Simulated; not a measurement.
# Simulated STM of V(110)-(2x2)-Se, top site, part 2 of 2

What would an STM show on V(110)-(2x2)-Se, top site at several biases?

Plane-wave DFT, PBE, built-in PAW (the session's first sound run).

So far. Step 2 (Relaxation): The work function of the upper face is 4.82 eV. Step 3 (Band densities for the images): Over the biases and setpoints the corrugation runs from 0.075 to 1.1 Å.

## 5. The same run with other settings

Another changed input: it repeats the earlier run that gave the images with basis.ecutrho_ratio to 6, scf.mixing.algorithm to broyden and scf.mixing.beta to 0.7; its output block differs too.

Input file input.yaml:

```yaml
crystal:
  lattice:
    - [5.2307934389, 0.0, 0.0]
    - [1.743597813, 4.9316393488, 0.0]
    - [0.0, 0.0, 26.190452092]
  atoms:
    - { symbol: V, position: [0.0, 0.0, 0.3245457532] }
    - { symbol: V, position: [0.0, 0.5, 0.3245457532] }
    - { symbol: V, position: [0.5, 0.0, 0.3245457532] }
    - { symbol: V, position: [0.5, 0.5, 0.3245457532] }
    - { symbol: V, position: [0.25, 0.25, 0.4060816683] }
    - { symbol: V, position: [0.25, 0.75, 0.4060816683] }
    - { symbol: V, position: [0.75, 0.25, 0.4060816683] }
    - { symbol: V, position: [0.75, 0.75, 0.4060816683] }
    - { symbol: V, position: [0.0004841699, 0.0004841699, 0.4873993081] }
    - { symbol: V, position: [-0.0044337403, 0.5044337403, 0.4845851961] }
    - { symbol: V, position: [0.5044337403, -0.0044337403, 0.4845851961] }
    - { symbol: V, position: [0.4995158301, 0.4995158301, 0.4873993081] }
    - { symbol: V, position: [0.25, 0.25, 0.558425014] }
    - { symbol: V, position: [0.25, 0.75, 0.5665606245] }
    - { symbol: V, position: [0.75, 0.25, 0.5665606245] }
    - { symbol: V, position: [0.75, 0.75, 0.5597817588] }
    - { symbol: Se, position: [0.25, 0.25, 0.6449101832] }
kpoints:
  mp_grid: { grid: [12, 12, 1] }
hamiltonian:
  xc: pbe
scf:
  occupations: { method: fermi_dirac, width: 0.05 }
  convergence: { dr2_threshold: 1.0e-09 }
  n_extra_bands: 33
  mixing: { algorithm: broyden, beta: 0.7 }
efield:
  axis: 3
  dipole_correction: true
  ramp_position: 0.97
  ramp_width: 0.06
output:
  band_densities: [{ e_range: [-0.5, 0] }, { e_range: [0, 0.5] }]
  write_potential: true
  write_density: true
  volumetric_format: npy
basis:
  ecutrho_ratio: 6
```

Started as:

```sh
$ dft run input.yaml --threads 4 --pin off --max-ram 6144MiB --backend cpu --events-out ev --progress --plain --runs-dir out
```

Wall time 87 s (4 threads of Intel Xeon 6975P-C (Granite Rapids), shared host); peak memory 5.5 GiB; 5.8 min of CPU time.

This step gave:

```
dipole along the normal : -1.84e-4 e·Å
```

Tip height over the top atom over a1 and a2. Constant current at the density 1.337e-05 e/Å^3, sample bias -0.5 V.

Ten even steps from '0' (2.51 Å) to '9' (3.31 Å):
```
45567777777665433212233
34556667766654332111123
23445566665544321100112
23344555554433211000012
22334444444332110000011
23334444433221100000112
33444444333211000001123
44455544433211000011233
45556555443221000112334
56666666544321111123445
66777776655432211233456
77788887765543222234566
78888888876554333344567
78899998887654433345667
88999999988765443445677
88999999988766544445677
88999999998876544445667
78999999998876554445567
78899999998876654444567
67889999998876554334456
67788999988776544333455
56778888888766543323345
45667788877765443222234
```
Columns: a1 from 0 to 0.978; rows upwards: a2 from 0 to 0.978.

Tip height over the top atom over a1 and a2. Constant current at the density 2.064e-05 e/Å^3, sample bias +0.5 V.

Values in Å, 12 rows by 16 columns, each cell a mean:
```
2.92 2.98 3.04 3.08 3.09 3.09 3.07 3.04 3.01 2.95 2.89 2.82 2.77 2.76 2.80 2.86
2.84 2.90 2.96 3.00 3.02 3.02 3.01 2.97 2.93 2.87 2.81 2.75 2.71 2.70 2.73 2.78
2.82 2.87 2.92 2.95 2.96 2.95 2.93 2.89 2.84 2.78 2.73 2.69 2.67 2.68 2.73 2.78
2.88 2.92 2.95 2.97 2.96 2.94 2.90 2.84 2.79 2.73 2.69 2.67 2.69 2.73 2.79 2.84
2.97 3.00 3.03 3.03 3.02 2.99 2.95 2.88 2.81 2.74 2.71 2.71 2.75 2.81 2.87 2.93
3.04 3.07 3.09 3.10 3.09 3.07 3.03 2.96 2.89 2.82 2.78 2.78 2.82 2.89 2.95 3.00
3.08 3.11 3.12 3.13 3.14 3.13 3.10 3.05 2.99 2.92 2.87 2.86 2.89 2.95 3.01 3.06
3.11 3.13 3.14 3.14 3.15 3.15 3.14 3.11 3.06 3.00 2.94 2.92 2.94 2.98 3.05 3.09
3.12 3.14 3.14 3.14 3.14 3.14 3.15 3.13 3.10 3.05 2.99 2.95 2.95 2.99 3.05 3.10
3.11 3.14 3.15 3.14 3.14 3.14 3.14 3.13 3.11 3.06 3.01 2.96 2.94 2.97 3.03 3.08
3.07 3.11 3.14 3.15 3.14 3.14 3.13 3.11 3.09 3.04 2.99 2.93 2.90 2.91 2.96 3.02
2.99 3.05 3.10 3.12 3.13 3.12 3.11 3.08 3.05 3.00 2.94 2.88 2.83 2.83 2.87 2.94
```
Columns: a1 from 0 to 0.978; rows upwards: a2 from 0 to 0.978.

| quantity | this run | earlier run | difference |
| --- | --- | --- | --- |
| work function, upper face (eV) | 4.818 | 4.818 | 7.4e-5 |
| dipole along the normal (e·Å) | -1.84e-4 | -1.66e-4 | -1.9e-5 |
| decay constant at -0.5 V (Å⁻¹) | 1.260 | 1.260 | -1.1e-4 |
| corrugation at -0.5 V, setpoint from 3 Å (Å) | 0.8007 | 0.8007 | 6.6e-5 |
| decay constant at +0.5 V (Å⁻¹) | 1.208 | 1.208 | -1.0e-4 |
| corrugation at +0.5 V, setpoint from 3 Å (Å) | 0.4869 | 0.4860 | 9.1e-4 |

Nothing in the table moves by 0.01 in its unit (for the dipole 0.5 % and 5e-5 e·Å). The run took 12 SCF cycles against 11.

## 6. Outcome

```
work function                                                         : 4.82 eV
filled states, sample bias -0.1 V, setpoint the mean density at 3 Å   : corrugation 0.80 Å, highest over Se
filled states, sample bias -0.1 V, setpoint the mean density at 4.5 Å : corrugation 0.45 Å, highest over Se
filled states, sample bias -0.5 V, setpoint the mean density at 3 Å   : corrugation 0.80 Å, highest over Se
filled states, sample bias -0.5 V, setpoint the mean density at 4.5 Å : corrugation 0.47 Å, highest over Se
filled states, sample bias -1 V, setpoint the mean density at 3 Å     : corrugation 0.86 Å, highest over Se
filled states, sample bias -1 V, setpoint the mean density at 4.5 Å   : corrugation 0.51 Å, highest over Se
empty states, sample bias +0.1 V, setpoint the mean density at 3 Å    : corrugation 1.1 Å, highest over Se
empty states, sample bias +0.1 V, setpoint the mean density at 4.5 Å  : corrugation 0.65 Å, highest over Se
empty states, sample bias +0.5 V, setpoint the mean density at 3 Å    : corrugation 0.49 Å, highest 0.8 Å off the nearest upper atom (Se)
empty states, sample bias +0.5 V, setpoint the mean density at 4.5 Å  : corrugation 0.18 Å, highest 0.7 Å off the nearest upper atom (Se)
empty states, sample bias +1 V, setpoint the mean density at 3 Å      : corrugation 0.31 Å, highest 1.2 Å off the nearest upper atom (Se)
empty states, sample bias +1 V, setpoint the mean density at 4.5 Å    : corrugation 0.075 Å, highest 1.5 Å off the nearest upper atom (Se)
```

What this shows: The bright spots lie over Se in the filled states and over Se or, by bias and height, over a point to the side of Se or, by bias and height, over a site between the upper atoms in the empty states, with corrugations from 0.075 to 1.1 Å. Between 3 and 5 Å the density falls as exp(−2κz) with κ from 1.16 to 1.29 Å⁻¹, so the current drops by a factor of 10 to 13 per ångström. Windows of 0.1 eV or less hold few states of the mesh, so their images are sensitive to sampling. The Tersoff-Hamann model takes an s-wave tip and leaves out forces between tip and sample. The in-plane cell was held at the value typed in, not relaxed. The main runs have no spin polarisation; a magnetic state could lie lower and would change these results. Spin-orbit coupling is left out.

[Logs are printed without paths, hosts, clocks, repeated set-up lines and the standing remarks that a program may print on its own settings, such as how far it seeks lower states.]

[Hosts, paths, dates, database ids (printed as entryN), source tags and the programs' standing remarks are cut or masked in the printed files.]
